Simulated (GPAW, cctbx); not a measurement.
## Rb2ScSe2: deformation density and structure factors from DFT

Aim: compute the bonding part of the density of Rb2ScSe2, find which reflections carry it, and see how it biases an ordinary refinement.

The start was made by putting kin elements into a known structure type; the compound need not exist, or be stable, in this form. All numbers below are calculated.

**1. Find the equilibrium geometry**

The density hangs on the geometry, so cell and atoms are relaxed first, with the symmetry held. The cutoff is set higher than for the density because stress converges slowly with plane waves.

Settings: GPAW 26.7.0, PBE, 570 eV, 3×3×3 k-points, Fermi–Dirac width 0.05 eV, BFGS to 0.03 eV/Å.

```text
cell
1.0
     0.000000000    0.000000000    6.551000000
     7.583000000    0.000000000    0.000000000
    -3.791500000    7.032000000   -3.275500000
Rb Se Sc
4 4 2
Direct
0.651400000 0.816400000 0.302800000
0.348600000 0.183600000 0.697200000
0.848600000 0.513600000 0.697200000
0.151400000 0.486400000 0.302800000
0.397000000 0.709000000 0.794000000
0.603000000 0.291000000 0.206000000
0.103000000 0.915000000 0.206000000
0.897000000 0.085000000 0.794000000
0.750000000 0.000000000 0.000000000
0.250000000 0.000000000 0.000000000
```

```console
$ OMP_NUM_THREADS=1 mpirun -n 4 gpaw python run.py > gpaw.log
```

```text
BFGS:    0      -39.001916        0.463171
BFGS:    1      -39.015777        0.431250
BFGS:    2      -39.074441        0.186014
BFGS:    3      -39.077715        0.159474
...
BFGS:   19      -39.151104        0.052145
BFGS:   20      -39.152027        0.033084
BFGS:   21      -39.152394        0.022247
cell  6.8152 7.7425 8.6397  116.62 113.23 90.00
volume 365.750 A^3, largest force 0.009 eV/A, largest stress 0.10 GPa
```

After 21 steps the volume has changed by +4.7 % and the energy by -0.150 eV; the largest stress left is 0.10 GPa. It took 19 min on 4 cores of Arm Neoverse V1 (shared host), peak memory 1.8 GiB.

Relaxed structure: Ibam (no. 72), a = 7.7425 Å, b = 13.8630 Å, c = 6.8152 Å, α = 90.00°, β = 90.00°, γ = 90.00°.

```csv
atom,mult.,x,y,z
Rb1,8,0.6464,0.1507,1/2
Se1,8,0.3068,0.4000,0
Sc1,4,0,0,3/4
```

**2. The all-electron density**

X-rays see the whole electron density, so the PAW density is rebuilt with its core regions. Subtracting spherical free atoms from the same code cancels the cores and leaves the deformation density Δρ, the part due to bonding.

Settings: PBE, 450 eV, 3×3×3 k-points, Fermi–Dirac width 0.05 eV; primitive cell of 10 atoms.

```console
$ OMP_NUM_THREADS=1 mpirun -n 4 gpaw python run.py > gpaw.log
```

```text
|iter:   1|       0s |  -41.165206 | +0.55 |       |
|iter:   2|       3s |  -40.760000 | -0.47 | -1.14 |
|iter:   3|       6s |  -39.070673 | +0.08 | -1.19 |
...
|iter:  16|      46s |  -39.080068c| -6.90 | -6.13c|
|iter:  17|      49s |  -39.080068c| -7.35 | -6.27c|
|iter:  18|      51s |  -39.080068c| -7.82c| -6.44c|
```

```text
gpts.py:43: UserWarning: Initial realspace grid (35,40,45) inconsistent with symmetries.
gpts.py:43: UserWarning: Initial realspace grid (35,40,45) inconsistent with symmetries.
gpts.py:43: UserWarning: Initial realspace grid (35,40,45) inconsistent with symmetries.
gpts.py:43: UserWarning: Initial realspace grid (35,40,45) inconsistent with symmetries.
gpts.py:70: UserWarning: Using symmetrized grid: (45,40,45).
gpts.py:70: UserWarning: Using symmetrized grid: (45,40,45).
gpts.py:70: UserWarning: Using symmetrized grid: (45,40,45).
gpts.py:70: UserWarning: Using symmetrized grid: (45,40,45).
grid (90, 80, 90)  electrons 326.000  moved by bonding 2.265 e
deformation density beyond 0.5 A of the nuclei: max 0.229, min -0.146 e/A^3
atom        x       y       z   Voronoi charge  moment
Rb1    0.6507  0.7970  0.3013      0.331       0.00
Rb2    0.3493  0.2030  0.6987      0.331       0.00
Rb3    0.8493  0.4957  0.6987      0.330       0.00
Rb4    0.1507  0.5043  0.3013      0.330       0.00
Se5    0.4000  0.7069  0.8001     -0.399       0.00
Se6    0.6000  0.2931  0.1999     -0.399       0.00
Se7    0.1000  0.9068  0.1999     -0.399       0.00
Se8    0.9000  0.0932  0.8001     -0.399       0.00
Sc9    0.7500  0.0000  0.0000      0.137       0.00
Sc10   0.2500  0.0000  0.0000      0.137       0.00
mean inner potential of superposed free atoms 11.956 V
total magnetic moment 0.000 muB
```

Deformation density in a plane through the shortest contact of the Se atom at the origin, in 0.01 e/Å³ (clipped at ±99); x from -1.6 to 4.3 Å, y from 2.4 down to -2.4 Å:

```text
 -1  -2  -3  -1  17   .   .   2   2   7   4  -5   .   .   1   3
 -1  -1  -1   1   6  -4  11   4   2   5   6   1  -1   1   3   2
 -1   0   1   3   4   2   2   1   1   3   5   7   8   6   4   2
  0   1   3   6   8   7   5   3   1   2   3   4   6   5   2   1
  0   2   3   4   4   5   6   5   2   2   4   0   3   2   0  -1
  1   2   2  -2   .  -5   3   6   3   3  24   .  15   2  -2  -2
  1   3   3   .   .   .   2   8   4  -1   .   .   .   0  -4  -3
  1   3   4   2   .  -2   4   7   5   5  18   .  20   0  -2  -2
  1   2   4   4   2   2   4   4   2   1   0   1   3   1   0  -1
  0   1   2   3   2   2   2   2   0  -2  -4  -3  -1   1   1   0
 -1   0   0   1   1   1   1   0  -1  -2  -3  -2  -1   0   1   1
 -1  -1  -1   0   0   0   0  -1  -1  -1  -2  -1  -1  -1   0   6
 -1  -1  -1  -1  -1  -1  -1  -1  -1  -1  -1  -1  -2  -3  -3  10
```

Atoms in or within 0.15 Å of the plane: Se (0.0, 0.0), Sc (2.7, 0.0) Å. Dots mark points within about 0.45 Å of a nucleus; large values next to them are atomic features.

Se gains most (-0.40 e) and Rb loses most (+0.33 e), as electronegativity suggests. Such charges fall far short of formal ones, since overlapping free atoms already put density on their neighbours. Along the shortest contact from the Se atom at the map's origin, Se–Sc at 2.66 Å, Δρ is +0.07 e/Å³ at the midpoint and highest, +0.08, 1.05 Å from Se (points within 0.5 Å of a nucleus left out): a modest build-up. Point values carry grid noise of about 0.01 e/Å³. The run needed 18 iterations, 64 s.

**3. From the density to structure factors**

The Fourier components of Δρ, added to those of the free atoms, give the static X-ray structure factors; the Mott–Bethe relation turns them into the Fourier components V of the potential that fast electrons feel.

```text
static structure factors of the conventional cell: F in electrons, V (Mott-Bethe) in volts
   h  k  l      d  |F| table  |F| free   |F| DFT   change   |V| free  |V| DFT  change %
   0  2  0  6.9315    69.197    69.240    70.508    1.269     1.537    1.156    -24.8
   1  1  0  6.7597    51.635    51.667    52.838    1.171     1.273    0.938    -26.3
   1  2  1  4.1161    18.365    18.262    20.312    2.050     0.080    0.137     70.7
   1  3  0  3.9680   195.327   195.449   195.642    0.194     3.012    2.993     -0.6
   2  0  0  3.8712   182.153   182.159   183.575    1.416     1.684    1.551     -7.9
   0  4  0  3.4657   327.256   327.382   328.378    0.996     3.388    3.313     -2.2
   0  0  2  3.4076   422.241   422.406   424.105    1.699     4.481    4.358     -2.8
   2  2  0  3.3798    33.490    33.432    33.256   -0.176     0.850    0.862      1.5
   2  1  1  3.2711   286.901   286.964   287.651    0.688     3.306    3.260     -1.4
   0  2  2  3.0580    72.974    72.844    72.743   -0.102     1.219    1.225      0.5
   1  1  2  3.0428    88.157    88.030    87.903   -0.127     1.384    1.391      0.5
   1  4  1  2.8693   240.761   240.860   241.376    0.515     2.616    2.590     -1.0
   2  3  1  2.7208   206.817   206.931   207.417    0.486     2.195    2.172     -1.0
   1  5  0  2.6103    17.894    18.079    17.822   -0.257     0.137    0.126     -8.0
```

The largest X-ray change is +2.05 e on 121, 11.2 % of |F|. For electrons V goes as (Z − F)/g², so a change of F counts against Z − F, which is small at low angle and wherever the atoms' terms cancel: |V| of 110 moves by -26.3 % (1.27 to 0.94 V) against +2.3 % in |F|. The tabulated Hartree–Fock atoms differ from the free DFT atoms by up to 0.19 e, so the choice of reference atom matters too.

**4. The functional ladder**

The same geometry is run with other functionals, to see whether the bonding signal is larger than the spread between approximations. Free atoms are LDA for LDA and PBE otherwise. Any other changed setting is in the row's label.

```csv
run,ΔF 121 (e),ΔF 002 (e),ΔF 200 (e),q(Se) (e),moved (e),time
PBE,+2.050,+1.699,+1.416,-0.399,2.265,64 s
LDA,+1.916,+1.530,+1.299,-0.374,2.105,55 s
revPBE,+2.128,+1.839,+1.515,-0.420,2.437,59 s
```

At the base's settings ΔF(121) spans +1.916 to +2.128 e, a spread of 10 % of the PBE value; over the three listed reflections the spread is at most 18 %, so sign and size hold across the functionals. Times are from shared hosts.

**5. Refining ordinary atoms against data with bonding**

Routine crystallography fits spherical atoms. To see the bias, intensities are simulated from tabulated atoms plus the DFT change ΔF, so that bonding alone can misfit (11800 reflections of the full sphere, merged to the counts below, to 0.5 Å, 1.5 % proportional noise plus counting noise, assumed isotropic U as listed, Δρ smeared by the mean U) and refined with cctbx over different ranges.

```
                    range  data      R1  GooF  U Rb1 (true 0.0036)  U Se1 (true 0.0037)  U Sc1 (true 0.0044)  largest shift (Å)  Δρ max, min (e/Å³)
                 all data  1622  0.0056  0.99               0.0036               0.0037               0.0044             0.0001         0.27, -0.28
 low resolution, d > 0.84   358  0.0045  1.13               0.0036               0.0036               0.0045             0.0001         0.12, -0.17
     high order, d < 0.75  1123  0.0063  0.94               0.0036               0.0037               0.0044             0.0001         0.22, -0.20
occupancies free, d > 0.7   607  0.0048  1.06               0.0036               0.0036               0.0046             0.0001         0.15, -0.16
```

With all data GooF is 0.99, so at this noise the bonding hardly shows; the top residual peak, near noise level, lies 0.58 Å from Sc and 2.27 Å from Se. No U is off by more than 3 s.u. at low resolution. With Rb1 held at 1 and the scale free, the other occupancies refine to Se1 1.000(0.001) and Sc1 1.004(0.002), within three s.u. of full.

**6. Answer**

Bonding moves 2.27 e in the primitive cell of Rb2ScSe2 and changes the structure factors of the conventional cell in the table above by at most 2.05 e (121, 11.2 %). The shortest bond, Se–Sc, has Δρ = +0.07 e/Å³ at its midpoint. At the base's settings ΔF(121) spans +1.916 to +2.128 e, a spread of 10 % of the PBE value; over the three listed reflections the spread is at most 18 %, so sign and size hold across the functionals. With all data GooF is 0.99, so at this noise the bonding hardly shows. Limits: static density, frozen cores, no spin–orbit coupling.

[Outputs are excerpts: Python notices, other lines and further rows are left out; steps that failed or that the build refused (PBEsol, TPSS) are not shown.]

[Logs are printed without paths, hosts, clocks, repeated set-up lines and the standing remarks that a program may print on its own settings, such as how far it seeks lower states.]
